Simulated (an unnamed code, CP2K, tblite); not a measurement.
# Running Janus WSSe, 2 layers (53 atoms) with tblite

Wanted: tblite inputs and outputs for Janus WSSe, 2 layers (53 atoms), checked against a plane-wave reference.

Main program and level: tblite 0.8.0; the method is named at each step.

## (1) Starting point

The cell holds 53 atoms: 18 W, 17 S and 18 Se. Cell: a = 9.467 Å, b = 9.467 Å, c = 23.650 Å, α = 90.0°, β = 90.0°, γ = 120.0°. It derives from WSeS (Janus WSSe). 2 layers of Janus WSSe (a = 3.22 Å), 3 x 3 cells, biaxial strain -2 %, every second layer slid by 0.000 of a1 + 2 a2; facing planes 3.19 Å apart; 14 Å of vacuum; 1 S removed at random; displaced by a Gaussian of 0.02 Å. Then every atom was moved at random, 0.05 Å r.m.s. a Cartesian component. Regions: layer 1, 27 atoms (9 W, 9 S and 9 Se); layer 2, 26 atoms (9 W, 8 S and 9 Se). Vacuum lies along c.

The yardstick, on the same geometry:

* method: Kohn-Sham DFT, PBE, PAW, plane waves (unnamed code); cutoff 420 eV, Γ point, fermi-dirac smearing of 0.05 eV; PAW set soft_2
* r.m.s. force component: 1.417 eV/Å
* longest force: 5.261 eV/Å
* gap (highest filled to lowest empty level): 0.9803 eV
* SCF cycles: 13
* time: 39 s on 4 threads of Arm Neoverse V1, shared host
* CPU time: 2.4 min

## (2) GFN1-xTB

Method: GFN1-xTB tight binding, diagonalisation.

Contents of run.py:

```python
import numpy as np
from ase.io import read
from tblite.ase import TBLite

atoms = read("structure.xyz")
atoms.calc = TBLite(method="GFN1-xTB", electronic_temperature=580, accuracy=1.0, max_iterations=250, mixer_damping=0.1, verbosity=1)
energy = atoms.get_potential_energy()
forces = atoms.get_forces()
print(f"energy {energy:.6f} eV")
print("forces (eV/A)")
for i, (a, f) in enumerate(zip(atoms, forces)):
    print(f"{i:4d} {a.symbol:2s} {f[0]:10.5f} {f[1]:10.5f} {f[2]:10.5f}")
print("charges (e)")
print(np.array2string(atoms.get_charges(), precision=4, suppress_small=True, max_line_width=110, threshold=100000))
```

Contents of structure.xyz:

```xyz
53
Lattice="9.46680 0.00000 0.00000 -4.73340 8.19849 0.00000 0.00000 0.00000 23.65000" Properties=species:S:1:pos:R:3 pbc="T T T"
W -0.05112 1.84778 8.76067
S 1.51199 0.90602 10.21514
Se 1.54422 0.82969 6.92377
W -1.63364 4.54811 8.68523
S 0.03583 3.65235 10.22011
Se -0.09330 3.60381 6.97107
W -3.07529 7.17433 8.67600
S -1.73844 6.31866 10.21443
Se -1.44444 6.29775 7.01861
W 3.14326 1.83023 8.66465
S 4.74651 0.92077 10.20829
Se 4.70765 0.95775 6.96942
W 1.64509 4.54942 8.79354
S 3.25033 3.62488 10.14892
Se 3.11860 3.55232 7.05527
W -0.01799 7.31223 8.65424
S 1.55274 6.39007 10.18937
Se 1.53230 6.38498 6.98479
W 6.29892 1.82039 8.69350
S 7.88130 0.87625 10.23335
Se 7.87448 0.93463 7.02405
W 4.75352 4.61452 8.70556
S 6.42734 3.64825 10.21065
Se 6.31383 3.56331 7.09453
W 3.19912 7.26337 8.71597
S 4.73515 6.36867 10.15862
Se 4.63618 6.31054 7.01246
W 0.09405 1.81244 15.09721
S 1.60571 0.98029 16.57416
Se 1.60249 0.92668 13.39134
W -1.57755 4.47326 15.16840
S -0.06518 3.67678 16.60277
Se 0.01827 3.65472 13.43273
W -3.14847 7.39094 15.15468
Se -1.64893 6.37269 13.30951
W 3.07231 1.80637 15.13458
S 4.66888 0.92504 16.59402
Se 4.79924 1.01161 13.42279
W 1.63151 4.53688 15.05866
S 3.16158 3.55216 16.57321
Se 3.04926 3.68784 13.43225
W 0.03777 7.32732 15.07617
S 1.51715 6.36744 16.69028
Se 1.53523 6.31677 13.46347
W 6.36614 1.82597 15.16651
S 7.87325 0.83461 16.64629
Se 7.87477 0.84494 13.41877
W 4.76710 4.55967 15.12063
S 6.35175 3.71244 16.72433
Se 6.31331 3.56060 13.49516
W 3.21975 7.33142 15.16982
S 4.72289 6.39564 16.74869
Se 4.78320 6.40253 13.44692
```

Run with:

```sh
$ OMP_NUM_THREADS=1 python run.py > output.txt
```

What it wrote:

```text
------------------------------------------------------------
  cycle        total energy    energy error   density error
------------------------------------------------------------
      1     -164.8890189023  -1.6526270E+02   7.1949847E-01
      2     -166.2477333747  -1.3587145E+00   6.3270035E-01
      3     -166.2411749386   6.5584361E-03   4.7417547E-01
      4     -166.3960975428  -1.5492260E-01   2.9660453E-01
      5     -166.3074233804   8.8674162E-02   9.9895188E-02
      6     -166.5868465023  -2.7942312E-01   1.7176400E-02
      7     -166.5897512154  -2.9047131E-03   9.0590662E-03
      8     -166.5908415458  -1.0903303E-03   4.6053794E-03
      9     -166.5907637599   7.7785841E-05   2.9987515E-03
     10     -166.5910526720  -2.8891207E-04   2.2388275E-03
     11     -166.5910831694  -3.0497353E-05   6.7724814E-04
     12     -166.5910831319   3.7490054E-08   3.3442514E-04
     13     -166.5910844704  -1.3385242E-06   2.3348143E-04
     14     -166.5910860276  -1.5572092E-06   1.1567929E-04
     15     -166.5910864616  -4.3401104E-07   2.2025473E-05
     16     -166.5910864665  -4.8989079E-09   9.6425153E-06
------------------------------------------------------------
energy -4533.174362 eV
forces (eV/A)
   0 W     0.75201   -1.02786   -3.25974
   1 S     1.07897   -0.55512    0.40364
   2 Se   -0.12641    0.43364    1.44266
   3 W     3.44406   -0.03091   -0.86851
   4 S    -0.82928    0.48635    1.65794
   5 Se    1.11492    0.37618    1.06635
   6 W    -3.76745    2.85012   -3.39859
   7 S     3.45847   -0.29486    2.73489
   8 Se   -1.23136    0.33447   -1.65555
   9 W    -0.45633   -2.41104    0.37398
  10 S    -0.58541   -0.09230    0.91455
  11 Se    0.13659   -0.24444   -0.07953
  12 W    -1.85295   -0.30419   -4.41147
  13 S    -0.15642   -0.19327    3.25923
  14 Se    0.46116    2.05054   -1.25281
  15 W    -0.23609   -0.10210    1.07059
  16 S     0.19607    0.62819    1.90262
  17 Se    0.95999   -0.48737    0.54807
  18 W     0.29121   -1.60435    0.57629
  19 S    -0.48123    0.22612    1.25960
  20 Se    0.32539   -0.38448   -0.01434
  21 W     0.18916   -3.23598   -1.62332
  22 S    -2.24329   -0.51851    2.04033
  23 Se   -0.70626    1.31675   -2.49897
[...]
45 S     1.34599    2.02129    2.40658
  46 Se    0.57248    0.97178   -0.00176
  47 W     0.06536    0.58824    0.14408
  48 S    -0.71538   -0.75435    0.80529
  49 Se    0.32454    0.95012   -1.23210
  50 W    -2.04592   -3.50878   -1.85710
  51 S     0.82184   -0.20787    0.06058
  52 Se   -0.09427   -0.03524    0.02219
charges (e)
[ 0.2826 -0.1989 -0.0966  0.2685 -0.1903 -0.0826  0.2475 -0.1676 -0.0691  0.2595 -0.188  -0.0656  0.2706
 -0.1815 -0.074   0.2142 -0.1884 -0.0746  0.2565 -0.1832 -0.0707  0.2568 -0.1885 -0.0727  0.2648 -0.1718
 -0.0837  0.2226 -0.1576 -0.0481  0.1708 -0.177  -0.0529  0.1066 -0.068   0.3138 -0.1828 -0.0594  0.2747
 -0.1811 -0.0718  0.1184 -0.1873 -0.0568  0.2658 -0.1776 -0.0699  0.2105 -0.169  -0.05    0.2949 -0.1831
 -0.0587]
```

Banners, paths, timers and routine set-up lines are dropped from the logs unmarked, and long logs keep their key lines alone; longer cuts are marked.

Compared with the plane-wave run:

* r.m.s. force component: 1.714 eV/Å
* r.m.s. difference of force components: 526.1 meV/Å
* longest difference of force vectors: 2020 meV/Å
* force difference over r.m.s. force: 37.12 %
* slope of forces against the reference's: 1.163
* correlation of force components: 0.9612

Length of the force difference by element (eV/Å):

| element | atoms | mean | most |
| --- | --- | --- | --- |
| S | 17 | 0.79 | 1.6 |
| Se | 18 | 0.49 | 0.89 |
| W | 18 | 1.1 | 2.0 |

The surroundings of W34, whose charge lies farthest from its element's mean, nearest first, numbered as they follow in the input and with coordinates relative to it.

```
atom      x      y      z  distance (Å)  bonds  Mulliken charge (e)     Fx     Fy  Fz (eV/Å)
 W34   0.00   0.00   0.00          0.00      5                 0.11   0.90  -3.15      -2.45
 S29   0.02   1.79   1.42          2.28      3                -0.16  -0.78  -0.93       5.69
 S52  -1.60  -1.00   1.59          2.47      3                -0.18   0.82  -0.21       0.06
Se30   0.02   1.73  -1.76          2.47      3                -0.05   0.06  -0.37      -0.96
Se53  -1.54  -0.99  -1.71          2.50      3                -0.06  -0.09  -0.04       0.02
Se35   1.50  -1.02  -1.85          2.59      3                -0.07   0.74  -0.16       2.07
 W36   1.49   2.61  -0.02          3.01      6                 0.31   3.27  -0.12      -4.85
 W28  -1.49   2.62  -0.06          3.02      6                 0.22  -3.55   0.27      -1.21
 W51  -3.10  -0.06   0.02          3.10      6                 0.29  -2.05  -3.51      -1.86
 W42   3.19  -0.06  -0.08          3.19      5                 0.12  -2.35  -1.08      -0.89
 W48  -1.55  -2.83  -0.03          3.23      6                 0.21   0.07   0.59       0.14
 W31   1.57  -2.92   0.01          3.31      5                 0.17  -1.10   3.94      -3.89
```

Atoms are counted from 1 here, from 0 in the log.

Forces lie 37 % from the reference's.

## (3) Outcome

| Quantity | Value |
| --- | --- |
| force difference from the reference | tblite GFN1-xTB, 37 % |

What this shows: Tight binding differs by 37 % (tblite GFN1-xTB); it is another model, with fitted parameters of its own, and the xTB methods hold dispersion. Periodic xTB results under one method name differ between programs and library versions. The electronic-structure runs sample only Γ, in a cell whose shortest periodic width is 8 Å. Spin–orbit coupling is left out, which matters for the levels of the heavy elements.

[Also dropped from logs without a mark: logging warnings of Python, and SIESTA's first energy breakdown and zero terms.]

[Logs are printed without paths, hosts, clocks, repeated set-up lines and the standing remarks that a program may print on its own settings, such as how far it seeks lower states.]

[Hosts, paths, dates, database ids (printed as entryN), source tags and the programs' standing remarks are cut or masked in the printed files.]
